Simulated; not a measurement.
# Phonon-limited resistivity of LuH2 (Fm-3m), part 3 of 4

How good a conductor is LuH2 (Fm-3m) when only phonons scatter, and how much computing does the answer need?

DFT PBEsol, scalar-relativistic, plane waves, PAW; PAW set soft_1.

So far, coupling constant λ: step 4 (electron–phonon run: q 2×2×2, k 6×6×6, scattering 8×8×8) 0.255. Also resistivity at 300 K (μΩ cm): step 4 11.2. The relaxed cell has a = 4.958 Å (conventional setting).

## (5) Coupling and resistivity: q 2×2×2, k 8×8×8, scattering 12×12×12

The next rung changes the k mesh of the density and its response; the scattering mesh, which samples the Fermi surface.

The input, input.yaml:

```yaml
crystal:
  lattice:
    - [0.0, 2.4790227639, 2.4790227639]
    - [2.4790227639, 0.0, 2.4790227639]
    - [2.4790227639, 2.4790227639, 0.0]
  atoms:
    - { symbol: Lu, position: [0.0, 0.0, 0.0] }
    - { symbol: H, position: [0.25, 0.25, 0.25] }
    - { symbol: H, position: [0.75, 0.75, 0.75] }
kpoints:
  mp_grid: { grid: [8, 8, 8] }
hamiltonian:
  xc: pbesol
  pseudopotentials: { kind: paw, paw: { folder: soft_1 }, xc_functional: pbe }
scf:
  occupations: { method: methfessel_paxton, width: 0.2 }
output:
  eigenvalues: true
phonons:
  method: dfpt
  qmesh: [2, 2, 2]
  temperatures: { t_max: 1000, t_step: 50 }
  qpath:
    path:
      - [[0.0, 0.0, 0.0], [0.5, 0.0, 0.5], [0.625, 0.25, 0.625]]
      - [[0.375, 0.375, 0.75], [0.0, 0.0, 0.0], [0.5, 0.5, 0.5], [0.5, 0.25, 0.75], [0.5, 0.0, 0.5]]
    npoints: 10
  electrical_resistivity:
    mesh: [12, 12, 12]
    temperatures: [20.0, 50.0, 77.0, 100.0, 150.0, 200.0, 300.0, 400.0, 600.0, 800.0]
  superconductivity: { mesh: [12, 12, 12] }
```

Command:

```sh
> dft run input.yaml --threads 4 --pin off --max-ram 12288MiB --backend cpu --events-out ev --progress --plain --runs-dir out
```

Numbers of over 12 decimals in the logs are rounded to 6 here.

The program printed:

```text
[...]
Crystal: 3 atoms, lattice volume = 30.470 Å³
Basis set: ecut = 420 eV, 609 PW (Γ), exchange–correlation on 48×48×48 points (8 copies of the dense FFT grid, shifted against one another)
Bands: 18, of which v1, the nominal top of the filled ones, is band 14 counted from 1 (13 counted from 0)
Symmetry: 48 space group operations
k-points: 29 of 512
[...]
not converged in the mesh (λ): between neighbouring meshes, the two finest first, λ moves by 2.19 % and 16.08 % and the anisotropic transition temperature over the full bandwidth at μ* = 0.13 by nothing (neither mesh has one) and nothing (neither mesh has one); converged means that the two finest part by at most 2.00 % and 5.00 %
  vibrations of 8 cells: unjudged by the run; compare a larger repeat
[...]
[key lines of the parts left out:]
SCF converged after 9 iterations
Free energy (F): -14645.560896 eV
Fermi energy:    13.792228 eV
```

The job ended after 23 s (4 threads of Arm Neoverse V1, shared host; peak memory 0.55 GiB).

Numbers from this step:

| Property | Result |
| --- | --- |
| zero point energy | 0.4246 eV/cell |
| highest frequency, solved or plainly interpolated | 1183 cm⁻¹ |
| Debye temperature (second moment) | 1656 K |
| resistivity at 300 K | 11.35 μΩ cm |
| coupling constant λ | 0.2579 |
| density of states at the Fermi level | 0.2892 states/eV a spin and cell |
| log mean phonon energy ħω_log | 24.99 meV |
| transport coupling constant λ_tr | 0.3336, 0.3336, 0.3336 (xx, yy, zz) |
| Drude plasma energy | 5.112, 5.112, 5.112 eV (xx, yy, zz) |
| resistivity times mean free path | 13.76, 13.76, 13.76 × 10⁻¹⁶ Ω m² (xx, yy, zz) |
| second-moment phonon energy ħω₂ | 70.36 meV |

The Eliashberg function α²F has structure finer than the step of the table below, so its rows give means over 5 meV, whole bins alone (the curve runs from 0.573 to 146 meV). Peaks (meV: height): α²F 15.5: 0.307, 128.9: 0.255, 139.2: 0.489; α²F tr 15.5: 0.441, 128.9: 0.363, 139.2: 0.711.

Table of Eliashberg function α²F by phonon energy; means over each step:

```
phonon energy (meV)      α²F  α²F tr
                  5  0.00119  1.8e-4
                 10   0.0456  0.0538
                 15    0.208   0.282
                 20   0.0154  0.0280
                 25        0       0
                 30        0       0
                 35        0       0
                 40        0       0
                 45        0       0
                 50        0       0
                 55        0       0
                 60        0       0
                 65        0       0
                 70        0       0
                 75        0       0
                 80        0       0
                 85        0       0
                 90        0       0
                 95        0       0
                100        0       0
                105        0       0
                110        0       0
                115        0       0
                120   1.5e-5       0
                125   0.0167  0.0157
                130    0.214   0.293
                135    0.187   0.217
                140    0.406   0.528
```

Some states were left unconverged by the eigensolver. By its own test the run is not converged in the mesh. λ = 0.258 and 11.3 μΩ cm at 300 K, against 0.255 and 11.2 in the run with q 2×2×2, k 6×6×6, scattering 8×8×8 (+1.3 % and +1.6 %).

## (6) Resistivity: mass of H set to 0.958 u

In the harmonic theory a mass change moves the frequencies and leaves λ of an element unchanged.

input.yaml: that of step 5 with these lines changed.

```diff
@@ -10,3 +10,3 @@
 kpoints:
-  mp_grid: { grid: [8, 8, 8] }
+  mp_grid: { grid: [6, 6, 6] }
 hamiltonian:
@@ -28,4 +28,6 @@
   electrical_resistivity:
-    mesh: [12, 12, 12]
+    mesh: [8, 8, 8]
     temperatures: [20.0, 50.0, 77.0, 100.0, 150.0, 200.0, 300.0, 400.0, 600.0, 800.0]
-  superconductivity: { mesh: [12, 12, 12] }
+  superconductivity: { mesh: [8, 8, 8], eliashberg_equations: false }
+  electron_occupations: "off"
+  masses: [{ species: H, mass: 0.958 }]
```

The program printed:

```text
[...]
Crystal: 3 atoms, lattice volume = 30.470 Å³
Basis set: ecut = 420 eV, 609 PW (Γ), exchange–correlation on 48×48×48 points (8 copies of the dense FFT grid, shifted against one another)
Bands: 18, of which v1, the nominal top of the filled ones, is band 14 counted from 1 (13 counted from 0)
Symmetry: 48 space group operations
k-points: 16 of 216
[...]
SCF iter   1: F=—  HF=-14646.328074 eV  |F-HF|=—  |Δ(HF+E_count)|=         —  Δρ=9.14e-2  dr2=2.08e0  ethr=3.10e-3  ⟨swp⟩=5.1  Hψ=1665  notcnv=0
[...]
SCF iter  10: F=-14645.566629 eV  HF=-14645.566629 eV  |F-HF|=1.82e-12  |Δ(HF+E_count)|=  9.09e-12  S|Δr|=    0.00e0  Δρ=2.70e-8  dr2=9.93e-14  ethr=1.00e-12  ⟨swp⟩=6.5  Hψ=1490  notcnv=0
SCF 1 converged in 10 iterations: F = -14645.566629 eV  dr2 = 9.93e-14
[...]
SCF iter   1: F=—  HF=-14646.328074 eV  |F-HF|=—  |Δ(HF+E_count)|=         —  Δρ=9.14e-2  dr2=2.08e0  ethr=3.10e-3  ⟨swp⟩=5.1  Hψ=1665  notcnv=0
[...]
SCF iter  10: F=-14645.566629 eV  HF=-14645.566629 eV  |F-HF|=0.00e0  |Δ(HF+E_count)|=  1.09e-11  S|Δr|=    0.00e0  Δρ=2.69e-8  dr2=1.01e-13  ethr=1.00e-12  ⟨swp⟩=3.9  Hψ=870  notcnv=0
SCF 2 converged in 10 iterations: F = -14645.566629 eV  dr2 = 1.01e-13
[...]
SCF converged after 10 iterations
[...]
Free energy (F): -14645.566629 eV
[...]
Internal energy: -14645.566823 eV  (E = F + TS)
E sigma→0 (E₀):  -14645.566678 eV
Entropy (-TS):   0.000194 eV (0.065 meV/atom)
Fermi energy:    13.906828 eV
[...]
--- Band table (eV; the first three rows and the last of 16) ---
  k-point 0: bands = [... 10 lower, 9.0799, 9.0799, 13.4668, 15.1909, 15.1909, 15.1909, 18.1639, 18.1639]
  k-point 1: bands = [... 10 lower, 9.0583, 9.0806, 11.5887, 15.4998, 15.4998, 17.7787, 17.8560, 17.8560]
  k-point 2: bands = [... 10 lower, 9.0487, 9.0820, 10.2178, 15.4905, 15.4905, 18.5789, 18.5789, 19.1249]
  k-point 15: bands = [... 10 lower, 9.0445, 9.1783, 9.6525, 12.1859, 16.4812, 20.1038, 20.3641, 20.6498]
[...]
ASR residual: 2.268e-5 → 0.000e0 eV/Å²; symmetrization residual: 1.571e-8 eV/Å²
  ASR residual per site (eV/Å²): 2.27e-5 1.05e-5 1.05e-5
  Γ frequencies (cm⁻¹): 0.00 0.00 0.00 1007.70 1007.70 1007.70 1243.73 1243.73 1243.73
--- Phonons (arbitrary-q DFPT): 3 irreducible q on the 2×2×2 mesh ---
[...]
interpolated dispersion: 62 rows × 9 modes
[...]
--- Electrical resistivity: potentials and phonons of a 2×2×2 supercell ---
[...]
at the Fermi level of each mesh (of a tensor a third of its trace):
[...]
8×8×8                     0.2907              5.0602    0.2545    0.3246          26.096
          4×4×4                     0.3269              5.3765    0.2792    0.3605          27.496
  resistivity on the deck's mesh, µΩ·cm:
[...]
20.00     6.1319e-3              no     6.1319e-3     6.1319e-3     6.1319e-3       1.4837e-2         7.5875e-3
     50.00     5.3911e-1              no     5.3911e-1     5.3911e-1     5.3911e-1       7.7106e-1         5.0591e-1
     77.00      1.7074e0              no      1.7074e0      1.7074e0      1.7074e0        1.9558e0          1.4618e0
    100.00      2.7638e0              no      2.7638e0      2.7638e0      2.7638e0        2.9843e0          2.3107e0
    150.00      4.9015e0              no      4.9015e0      4.9015e0      4.9015e0        5.1312e0          4.0501e0
    200.00      6.9307e0              no      6.9307e0      6.9307e0      6.9307e0        7.2264e0          5.7164e0
    300.00      1.1131e1              no      1.1131e1      1.1131e1      1.1131e1        1.1650e1          9.1958e0
    400.00      1.5744e1              no      1.5744e1      1.5744e1      1.5744e1        1.6544e1          1.3056e1
    600.00      2.5727e1             yes      2.5727e1      2.5727e1      2.5727e1        2.7079e1          2.1479e1
    800.00      3.5962e1             yes      3.5962e1      3.5962e1      3.5962e1        3.7855e1          3.0155e1
[...]
vibrations of 8 cells: unjudged by the run; compare a larger repeat
[...]
--- Superconductivity: potentials and phonons of a 2×2×2 supercell ---
[...]
mesh         λ    ħω_log (meV)  μ* declared at (meV)
          8×8×8    0.2545          26.096               73.123
          4×4×4    0.2792          27.496               75.629
  λ by the species' shares of the modes' patterns: Lu 0.1880, H 0.0665
[...]
0.08      0.080         0.080             -             -             -             -              -
      0.10      0.021         0.021             -             -             -             -              -
      0.12      0.003         0.003             -             -             -             -              -
      0.13      0.001         0.001             -             -             -             -              -
      0.14      0.000         0.000             -             -             -             -              -
      0.16      0.000         0.000             -             -             -             -              -
      0.20      0.000         0.000             -             -             -             -              -
[...]
vibrations of 8 cells: unjudged by the run; compare a larger repeat
[...]
```

It took 13 s on 4 threads; peak memory 0.49 GiB.

This step gave:

- zero point energy: 0.4377 eV/cell
- highest frequency, solved or plainly interpolated: 1244 cm⁻¹
- Debye temperature (second moment): 1708 K
- resistivity at 300 K: 11.13 μΩ cm
- coupling constant λ: 0.2545
- density of states at the Fermi level: 0.2907 states/eV a spin and cell
- log mean phonon energy ħω_log: 26.1 meV
- transport coupling constant λ_tr: 0.3246, 0.3246, 0.3246 (xx, yy, zz)
- Drude plasma energy: 5.06, 5.06, 5.06 eV (xx, yy, zz)
- resistivity times mean free path: 13.87, 13.87, 13.87 × 10⁻¹⁶ Ω m² (xx, yy, zz)
- second-moment phonon energy ħω₂: 73.12 meV

Some points of the scattering mesh along the symmetry lines, up to three branches each (those of largest λ), at most 39 rows; the frequencies are those of the scattering step, which can differ from the solved and plainly interpolated ones; single rows converge slowly. Mode couplings:

```
   q1     q2     q3  branch  ħω (meV)     λ_q  half width (meV)
0.375      0  0.375       1     13.56  0.0241           0.00405
0.375      0  0.375       3     18.56     0.1            0.0315
0.375      0  0.375       9     146.4  0.0279             0.547
 0.25   0.25    0.5       1     11.57  0.0194           0.00237
 0.25   0.25    0.5       3     15.45   0.196            0.0428
 0.25   0.25    0.5       6       138  0.0215             0.375
0.125  0.125  0.125       1      4.71  0.0223           4.52e-4
0.125  0.125  0.125       3      7.53  0.0709           0.00367
0.125  0.125  0.125       9     152.5   0.029             0.617
  0.5  0.375  0.625       1     12.53  0.0632           0.00906
  0.5  0.375  0.625       2     14.25  0.0563            0.0104
  0.5  0.375  0.625       3     16.44   0.178            0.0439
  0.5      0    0.5       1      14.6  0.0364           0.00709
  0.5      0    0.5       2      14.6  0.0364           0.00709
  0.5      0    0.5       7     142.3   0.024             0.444
```

Some states were left unconverged by the eigensolver. By its own test the run is not converged in the mesh. λ = 0.255 and 11.1 μΩ cm at 300 K, against 0.255 and 11.2 in the run with q 2×2×2, k 6×6×6, scattering 8×8×8 (+0.0 % and -0.4 %). By the run's own test λ moves by 10 % between its two finest scattering meshes.

## (7) Electron–phonon run: q 3×3×3, k 9×9×9, scattering 16×16×16

The next rung changes the q mesh, which sets the reach of the force constants and couplings; the k mesh of the density and its response; the scattering mesh, which samples the Fermi surface; the phonon self-energy between the q points, now taken in.

input.yaml, the sections that differ from step 6:

```yaml
kpoints:
  mp_grid: { grid: [9, 9, 9] }
phonons:
  method: dfpt
  qmesh: [3, 3, 3]
  temperatures: { t_max: 1000, t_step: 50 }
  qpath:
    path:
      - [[0.0, 0.0, 0.0], [0.5, 0.0, 0.5], [0.625, 0.25, 0.625]]
      - [[0.375, 0.375, 0.75], [0.0, 0.0, 0.0], [0.5, 0.5, 0.5], [0.5, 0.25, 0.75], [0.5, 0.0, 0.5]]
    npoints: 10
  electrical_resistivity:
    mesh: [16, 16, 16]
    temperatures: [20.0, 50.0, 77.0, 100.0, 150.0, 200.0, 300.0, 400.0, 600.0, 800.0]
  superconductivity: { mesh: [16, 16, 16] }
# crystal, hamiltonian, scf, output: as in step 6
```

The program printed:

```text
[...]
Crystal: 3 atoms, lattice volume = 30.470 Å³
Basis set: ecut = 420 eV, 609 PW (Γ), exchange–correlation on 48×48×48 points (8 copies of the dense FFT grid, shifted against one another)
Bands: 18, of which v1, the nominal top of the filled ones, is band 14 counted from 1 (13 counted from 0)
Symmetry: 48 space group operations
k-points: 35 of 729
[...]
none_found: no transition down to 0.1 K
[...]
converged in the mesh: between neighbouring meshes, the two finest first, λ moves by 1.62 % and 10.10 % and the anisotropic transition temperature over the full bandwidth at μ* = 0.13 by nothing (neither mesh has one) and nothing (neither mesh has one); converged means that the two finest part by at most 2.00 % and 5.00 %
  vibrations of 27 cells: unjudged by the run; compare a larger repeat
[...]
[key lines of the parts left out:]
SCF converged after 12 iterations
Free energy (F): -14645.563713 eV
Fermi energy:    13.726270 eV
```

Run time: 2.5 min. Hardware: 4 threads; peak memory 2.8 GiB.

Numbers from this step:

| Item | Value |
| --- | --- |
| zero point energy | 0.4276 eV/cell |
| highest frequency, solved or plainly interpolated | 1205 cm⁻¹ |
| Debye temperature (second moment) | 1670 K |
| resistivity at 300 K | 11.76 μΩ cm |
| coupling constant λ | 0.2696 |
| density of states at the Fermi level | 0.288 states/eV a spin and cell |
| log mean phonon energy ħω_log | 24.79 meV |
| transport coupling constant λ_tr | 0.3475, 0.3475, 0.3475 (xx, yy, zz) |
| Drude plasma energy | 5.123, 5.123, 5.123 eV (xx, yy, zz) |
| resistivity times mean free path | 13.76, 13.76, 13.76 × 10⁻¹⁶ Ω m² (xx, yy, zz) |
| second-moment phonon energy ħω₂ | 70.27 meV |

Solved on the 3×3×3 mesh alone; all other wavevectors are interpolated. Phonon branches along the path, in cm⁻¹:

```
    point  branch 1  branch 2  branch 3  branch 4  branch 5  branch 6  branch 7  branch 8  branch 9
        Γ         0         0         0       994       994       994      1197      1197      1197
  halfway        88        88       106      1016      1016      1083      1112      1180      1180
        X       112       112       155      1021      1077      1077      1118      1118      1171
  halfway       109       113       153      1020      1074      1083      1109      1110      1183
        U       101       116       147      1024      1063      1091      1098      1104      1194
jump to K       101       116       147      1024      1063      1091      1098      1104      1194
  halfway        64        98       112      1017      1019      1096      1122      1159      1171
        Γ         0         0         0       994       994       994      1197      1197      1197
  halfway        63        63       107      1009      1009      1067      1149      1175      1175
        L        87        87       139      1033      1033      1075      1142      1142      1153
  halfway        88       116       137      1046      1047      1055      1122      1127      1178
        W        82       139       139      1019      1077      1084      1094      1094      1205
  halfway        98       122       151      1020      1077      1082      1097      1110      1191
        X       112       112       155      1021      1077      1077      1118      1118      1171
```

The phonon branches as a text plot (rows in cm⁻¹):

```
   1180 |*********  ***************************    **************
   1130 |    ************  *******          *************    ****
   1079 |    *********************          *********************
   1029 |  **************************    ************************
    979 |****                     **********
    929 |
    879 |
    828 |
    778 |
    728 |
    678 |
    628 |
    577 |
    527 |
    477 |
    427 |
    377 |
    326 |
    276 |
    226 |
    176 |           *****                                     ***
    126 |      ******************           *********************
     75 |   *****          **********     ********************
     25 |***                      *********
         Γ           X  U|K            Γ         L        W     X
```

Some states were left unconverged by the eigensolver. By its own test the run is not converged in the mesh. λ = 0.270 and 11.8 μΩ cm at 300 K, against 0.258 and 11.3 in the run with q 2×2×2, k 8×8×8, scattering 12×12×12 (+4.5 % and +3.6 %). N(E_F) moves by -0.4 % and the coupling-weighted phonon energy by -0.1 %; λ goes as N/ω², which would give -0.2 % if the matrix elements stayed.

(Continued in part 4 of 4.)

[Logs are printed without paths, hosts, clocks, repeated set-up lines and the standing remarks that a program may print on its own settings, such as how far it seeks lower states.]

[Hosts, paths, dates, database ids (printed as entryN), source tags and the programs' standing remarks are cut or masked in the printed files.]
